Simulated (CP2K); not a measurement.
Consider fluoroform at its PBE geometry (Å).

```xyz
5

F     1.0902   -0.6888   -0.3608
C    -0.0003    0.0041    0.0661
F    -1.1207   -0.6405   -0.3595
F     0.0291    1.2369   -0.5071
H     0.0016    0.0883    1.1614
```

Method: CP2K XAS_TDP, all-electron GAPW, PBEh(45%), aug-cc-pVTZ, TDA, no relativity.

Where do the C K-edge lines lie, and how strong are they?

Leading lines: C2 289.75 eV. The leading line of an atom is its first one with 35 % of the strongest within 2.5 eV of its lowest line over the strength cut. 

The first six lines of each atom with a strength over 0.0015:

```csv
atom,energy (eV),states,"strength, one atom"
C2 (bonded to 3 F and H),289.75,1,0.0828
,289.78,1,0.0828
,290.16,1,0.0439
,291.82,1,0.0051
,292.57,1,0.0272
,292.70,2,0.0218
```

Lines are vertical, at one geometry, with no vibrational structure. Without a correction of the core level, line positions, and the gaps between valence and Rydberg lines, follow the share of exact exchange. At this level such K lines come out 3 to 6 eV under measured ones. These values hold no scalar relativity, about 0.1 eV for C 1s. Rydberg lines, and the discretised continuum above threshold, depend on the basis and the box.

Run time: 42 s on 2 threads of Arm Neoverse V2, shared host (CP2K, core-level spectrum, PBEh(45%), all-electron, CHF3, 5 atoms, basis aug-cc-pVTZ).

[Banner, clock and machine lines of the logs are left out without a mark of their own.]

[Logs are printed without paths, hosts, clocks, repeated set-up lines and the standing remarks that a program may print on its own settings, such as how far it seeks lower states.]

[Hosts, paths, dates, database ids (printed as entryN), source tags and the programs' standing remarks are cut or masked in the printed files.]
